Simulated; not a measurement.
# Work function of Cr(110): what the settings cost and change, part 2 of 2

Aim: the work function of Cr(110) across levels of theory at one geometry.

Plane-wave DFT, PBE, built-in PAW (the session's first sound run).

So far, work function, upper face (eV): step 2 (run, setting PBE, built-in PAW (420 eV)) 4.88; step 4 (PBEsol) 4.98; step 5 (RPBE) 4.74; step 6 (r2SCAN) 4.97; step 7 (PBE JTH) 4.85.

## Step 8: Slab

This step: plane-wave DFT, PBE, norm-conserving.

input.yaml

```yaml
crystal:
  lattice:
    - [2.0364675298, -1.44, 0.0]
    - [2.0364675298, 1.44, 0.0]
    - [0.0, 0.0, 30.2188051789]
  atoms:
    - { symbol: Cr, position: [0.0, 0.0, 0.2978277912] }
    - { symbol: Cr, position: [0.5, 0.5, 0.3652185275] }
    - { symbol: Cr, position: [0.0, 0.0, 0.4326092637] }
    - { symbol: Cr, position: [0.5, 0.5, 0.5] }
    - { symbol: Cr, position: [0.0, 0.0, 0.5673907363] }
    - { symbol: Cr, position: [0.5, 0.5, 0.6347814725] }
    - { symbol: Cr, position: [0.0, 0.0, 0.7021722088] }
kpoints:
  mp_grid: { grid: [17, 17, 1] }
hamiltonian:
  xc: pbe
  pseudopotentials: { kind: nc }
scf:
  occupations: { method: fermi_dirac, width: 0.1 }
  convergence: { dr2_threshold: 1.0e-09 }
efield:
  axis: 3
  dipole_correction: true
  ramp_position: 0.97
  ramp_width: 0.06
output:
  write_potential: true
  write_density: true
  volumetric_format: npy
```

On the command line:

```
$ dft run input.yaml --threads 2 --pin off --max-ram 3072MiB --backend cpu --events-out ev --progress --plain --runs-dir out
```

Numbers of over 12 decimals in the logs are rounded to 6 here.

The program printed:

```text
[...]
Crystal: 7 atoms, lattice volume = 177.234 Å³
Basis set: ecut = 1278.935154 eV, 18475 PW (Γ)
Bands: 59, of which v1, the nominal top of the filled ones, is band 49 counted from 1 (48 counted from 0)
Symmetry: 4 space group operations
k-points: 81 of 289
[...]
k-point 0: bands = [... 45 lower, 5.5185, 5.5492, 5.6761, 5.9717, 6.0382, 6.6036, 6.7004, 7.1864, ... 16 higher]
  k-point 1: bands = [... 45 lower, 5.4932, 5.6024, 5.7304, 5.8386, 6.1146, 6.4822, 6.6827, 6.8201, ... 16 higher]
  k-point 2: bands = [... 45 lower, 5.4321, 5.4998, 5.7840, 5.8984, 6.0559, 6.2511, 6.3663, 6.9315, ... 16 higher]
  k-point 80: bands = [... 45 lower, 6.6997, 6.9296, 7.0751, 7.0761, 7.2834, 7.3633, 7.4057, 7.8056, ... 16 higher]
[key lines of the parts left out:]
SCF converged after 11 iterations
Free energy (F): -18107.310314 eV
Fermi energy:    6.412630 eV
Dipole field:    D = 0.000000 V/Å  (p = 0.000000 e·Å, saw-weighted, corrected)
Work function:   Φ+ = 4.8877 eV   Φ− = 4.8877 eV
```

It took 11 min on 2 threads of Arm Neoverse N1, shared host; peak memory 2.6 GiB.

The work function is 4.888 eV, +0.007 eV from the run “PBE, built-in PAW (420 eV)”, at 3.9 times its CPU time.

## Step 9: Slab

This step: plane-wave DFT, LDA, norm-conserving.

Changes to input.yaml since step 8:

```diff
@@ -16,3 +16,3 @@
 hamiltonian:
-  xc: pbe
+  xc: lda
   pseudopotentials: { kind: nc }
```

The program printed:

```text
[...]
Crystal: 7 atoms, lattice volume = 177.234 Å³
Basis set: ecut = 1278.935154 eV, 18475 PW (Γ)
Bands: 59, of which v1, the nominal top of the filled ones, is band 49 counted from 1 (48 counted from 0)
Symmetry: 4 space group operations
k-points: 81 of 289
[...]
k-point 0: bands = [... 45 lower, 5.2282, 5.2600, 5.3891, 5.7153, 5.7561, 6.3284, 6.4608, 6.8900, ... 16 higher]
  k-point 1: bands = [... 45 lower, 5.2045, 5.3139, 5.4471, 5.5749, 5.8336, 6.2339, 6.4108, 6.5762, ... 16 higher]
  k-point 2: bands = [... 45 lower, 5.1459, 5.2334, 5.5020, 5.6157, 5.7935, 5.9946, 6.0863, 6.6560, ... 16 higher]
  k-point 80: bands = [... 45 lower, 6.4241, 6.6423, 6.7885, 6.7898, 7.0035, 7.0937, 7.1108, 7.5673, ... 16 higher]
[key lines of the parts left out:]
SCF converged after 11 iterations
Free energy (F): -16937.772087 eV
Fermi energy:    6.134824 eV
Dipole field:    D = 0.000000 V/Å  (p = 0.000000 e·Å, saw-weighted, corrected)
Work function:   Φ+ = 5.1623 eV   Φ− = 5.1623 eV
```

Wall time 11 min (2 threads); peak memory 2.6 GiB; 22 min of CPU time.

The work function is 5.162 eV, +0.282 eV from the run “PBE, built-in PAW (420 eV)”, at 3.9 times its CPU time.

## Step 10: Slab, setting PBE, all layers relaxed

This step: plane-wave DFT, PBE, built-in PAW.

Changes to input.yaml since step 9:

```diff
@@ -16,4 +16,3 @@
 hamiltonian:
-  xc: lda
-  pseudopotentials: { kind: nc }
+  xc: pbe
 scf:
@@ -26,2 +25,5 @@
   ramp_width: 0.06
+relax:
+  f_tol: 0.01
+  max_steps: 40
 output:
```

The program printed:

```text
[...]
Crystal: 7 atoms, lattice volume = 177.234 Å³
Basis set: ecut = 420 eV, 3439 PW (Γ), exchange–correlation on 36×36×432 points (8 copies of the dense FFT grid, shifted against one another)
Bands: 59, of which v1, the nominal top of the filled ones, is band 49 counted from 1 (48 counted from 0)
Symmetry: 4 space group operations
k-points: 81 of 289
[...]
atoms:
    - { symbol: Cr, position: [0.0, 0.0, 0.304571] }
    - { symbol: Cr, position: [0.5, 0.5, 0.367381] }
    - { symbol: Cr, position: [0.0, 0.0, 0.434014] }
    - { symbol: Cr, position: [0.5, 0.5, 0.500000] }
    - { symbol: Cr, position: [0.0, 0.0, 0.565986] }
    - { symbol: Cr, position: [0.5, 0.5, 0.632619] }
    - { symbol: Cr, position: [0.0, 0.0, 0.695429] }
[key lines of the parts left out:]
SCF converged after 8 iterations
Free energy (F): -23641.869032 eV
Fermi energy:    6.387437 eV
Dipole field:    D = -0.000000 V/Å  (p = -0.000000 e·Å, saw-weighted, corrected)
Work function:   Φ+ = 4.7486 eV   Φ− = 4.7486 eV
```

It took 8.5 min on 2 threads; peak memory 0.96 GiB; 17 min of CPU time.

The relaxation took 5 steps and lowered the energy by 0.13 eV; the largest force on the free atoms ends at 9.9e-5 eV/Å.

The work function is 4.749 eV, -0.132 eV from the run “PBE, built-in PAW (420 eV)”, at 3.0 times its CPU time.

## Step 11: The series together

Times are for 2 threads of Arm Neoverse N1, shared host. The runs compared:

| no. | setting | work function, upper face (eV) | time | memory (GiB) |
| --- | --- | --- | --- | --- |
| 1 | PBE, built-in PAW (420 eV) | 4.880 | 3 min | 1.2 |
| 2 | LDA, built-in PAW (420 eV) | 5.149 | 2.9 min | 1.2 |
| 3 | PBEsol, built-in PAW (420 eV) | 4.984 | 3 min | 1.2 |
| 4 | RPBE, built-in PAW (420 eV) | 4.738 | 2.9 min | 1.2 |
| 5 | r2SCAN, built-in PAW (500 eV) | 4.972 | 5.8 min | 1.7 |
| 6 | PBE, JTH PAW (1230 eV) | 4.854 | 18 min | 2.7 |
| 7 | PBE, norm-conserving (1279 eV) | 4.888 | 11 min | 2.6 |
| 8 | LDA, norm-conserving (1279 eV) | 5.162 | 11 min | 2.6 |
| 9 | PBE, all layers relaxed | 4.749 | 8.5 min | 0.96 |

## Step 12: A changed input

An input spoilt on purpose, to show how the run answers: it repeats the earlier run “PBE, built-in PAW (420 eV)” with efield.ramp_width from 0.06 to 0.9, and scf.max_iter set to 100; its output block differs too.

Changes to input.yaml since step 10:

```diff
@@ -20,2 +20,3 @@
   convergence: { dr2_threshold: 1.0e-09 }
+  max_iter: 100
 efield:
@@ -24,6 +25,3 @@
   ramp_position: 0.97
-  ramp_width: 0.06
-relax:
-  f_tol: 0.01
-  max_steps: 40
+  ramp_width: 0.9
 output:
```

The program printed:

```text
Engine: dft, aarch64-unknown-linux-gnu
Pseudopotentials: kind: paw
Pseudopotential: Cr, paw, valence charge 14, recommended cutoff 420 eV (normal), Cr.paw
Functional definition: PBE
  parameter kappa = 0.804
  parameter beta = 0.066725
  exchange = pbe_x(kappa = kappa, mu = beta*pi^2/3)
  correlation = pbe_c(beta = beta)
Crystal: 7 atoms, lattice volume = 177.234 Å³
Basis set: ecut = 420 eV, 3439 PW (Γ)
Bands: 59, of which v1, the nominal top of the filled ones, is band 49 counted from 1 (48 counted from 0)
Symmetry: 4 space group operations
k-points: 81 of 289
Non-local potential: Cr, projectors of the file, l = 0: 3, l = 1: 2, l = 2: 3, l = 3: 1
PAW form: soft (Blöchl's): semilocal exchange-correlation on the pseudo side does not see the compensation charge
PAW one-centre angular grid: Cr, 590 points (default); XC on 64 Gauss nodes
Initial density: superposition of atomic densities (neutral atoms: chi_scale 0, normalization atom), corrected by the library's trained network
Initial wavefunctions: pseudopotential atomic-orbital guess
Functional: x = pbe(κ = 0.804, μ = 0.219515), c = pbe(β = 0.066725)
Error: efield: ion 0 (Cr) at fractional coordinate 0.2978 along the field axis lies inside the sawtooth ramp with 2 of the planes that the density is read on at each end, [0.9607, 0.8793] — the ramp must sit in vacuum (an ion there feels the fictitious reversed slope); set or move the ramp (efield.ramp_position / ramp_width) or move the geometry
```

The job ended after 0.56 s (2 threads; peak memory 0.48 GiB).

The input was rejected at the start.

The program's message: “Error: efield: ion 0 (Cr) at fractional coordinate 0.2978 along the field axis lies inside the sawtooth ramp with 2 of the planes that the density is read on at each end, [0.9607, 0.8793] — the ramp m …”

The fault put into the input: a ramp so wide that it reaches the atoms.

## Step 13: What came out

| Item | Value |
| --- | --- |
| work function, PBE, built-in PAW (420 eV) | 4.880 eV |
| work function, LDA, built-in PAW (420 eV) | 5.149 eV |
| work function, RPBE, built-in PAW (420 eV) | 4.738 eV |
| work function, r2SCAN, built-in PAW (500 eV) | 4.972 eV |
| work function, LDA, norm-conserving (1279 eV) | 5.162 eV |
| work function, PBE, all layers relaxed | 4.749 eV |

In words: PBE on the default files gives 4.88 eV, and the settings tried spread the value from 4.74 to 5.16 eV. At one geometry LDA lies 0.27 eV above PBE. The choice of pseudopotentials moves the PBE value by 0.034 eV. Relaxing the layers changes it by -0.132 eV. The ladder's slabs use the tabulated experimental lattice constant (two decimals; a low-temperature value for the alkali metals). The main runs have no spin polarisation; a magnetic state could lie lower and would change these results.

[Logs are printed without paths, hosts, clocks, repeated set-up lines and the standing remarks that a program may print on its own settings, such as how far it seeks lower states.]

[Hosts, paths, dates, database ids (printed as entryN), source tags and the programs' standing remarks are cut or masked in the printed files.]

[Maps of the electrostatic potential energy from the program leave out the sawtooth potential of an applied field or a dipole correction, so their vacuum need not be flat; planar profiles and work functions include it.]
